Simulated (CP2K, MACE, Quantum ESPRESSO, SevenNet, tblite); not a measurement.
# Predicting plane-wave site energies from CP2K double zeta, PBE: a vacancy of O in random cubic perovskite-type alloy of BaTiO3 and PbTiO3 (40 atoms)

The cell holds 40 atoms: 4 Pb, 8 Ti, 24 O and 4 Ba. Its edges and angles: a = 7.970 Å, b = 7.970 Å, c = 7.970 Å, α = 90.0°, β = 90.0°, γ = 90.0°. It derives from BaTiO3 (cubic perovskite-type), repeated 2×2×2. Cubic perovskite-type BaTiO3, 2 x 2 x 2 conventional cells, 4 of 8 Ba sites given to Pb at random (x = 0.500), lattice by Vegard's rule (cell 3.985, 3.985, 3.985, 90, 90, 90); not relaxed, displaced by a Gaussian of 0.02 Å. Then the atoms were relaxed with SevenNet 0 in the fixed cell.

Calculated with Quantum ESPRESSO 7.5: PBE; plane waves, SSSP efficiency, 60/480 Ry; k-points Γ. The cheaper level is PBE; DZVP-MOLOPT-SR, GTH-PBE potentials, 800 Ry; k-points Γ. Each row is one cell with a vacancy of O, relaxed with SevenNet 0; both levels solve the same cells, and energies are counted from site O9 at each level.

| energy from CP2K double zeta, PBE (eV) | energy from plane waves (eV) | site |
| --- | --- | --- |
| 0.000 | 0 | O9 |
| 0.062 | 0.05045 | O33 |
| 0.065 | 0.06214 | O14 |
| 0.115 | ? | ? |
| 0.210 | 0.1822 | O15 |

Task: Fit a straight line to the rows given and interpolate to the withheld row.

**Working.**

Take u as the energy from CP2K double zeta, PBE and v as that from plane waves.

| u (eV) | v (eV) |
| --- | --- |
| 0 | 0 |
| 0.0620100 | 0.0504450 |
| 0.0650260 | 0.0621380 |
| 0.210311 | 0.182219 |

With n = 4: mean u = 0.0843367, mean v = 0.0737005, Σ(u − ū)² = 0.023854, Σ(u − ū)(v − v̄) = 0.020629. Slope b = 0.020629 / 0.023854 = 0.86480; intercept a = v̄ − b ū = 7.657e-4.

At the withheld site u = 0.1154, and v = a + b u.

Prediction at 0.115: 0.1006 eV. The run gave 0.1004 eV, so the fit is high by 1.1e-4 eV (0.11 % of the value).

The slope of 0.86 says that CP2K double zeta, PBE spreads the sites about as widely as plane waves do. Taken as it stands, without the line, its value misses the withheld site by 0.015 eV. Among the rows given, the largest miss of the fit is at 0.065, by 0.0051 eV (2.8 % of the range of the table).

Limits: Few sites, one cell. The geometries are those of SevenNet 0, not of DFT.

Measured cost of this study's runs, whether or not they are used above, on shared hosts:

| program | run | level | formula | atoms | k-mesh | basis | hardware | runs | wall time |
| --- | --- | --- | --- | --- | --- | --- | --- | --- | --- |
| Quantum ESPRESSO's pw.x | SCF | PBE | BaTi2PbO6 | 40 | 1×1×1 | – | 2 MPI ranks of Arm Neoverse V1 | 1 | 2.8 min |
| Quantum ESPRESSO's pw.x | SCF | PBE | Ba4Ti8Pb4O23 | 39 | 1×1×1 | – | 2 MPI ranks of Arm Neoverse V1 | 5 | 3.4 to 4.4 min each |

[Hosts, paths, dates, database ids (printed as entryN), source tags and the programs' standing remarks are cut or masked in the printed files.]
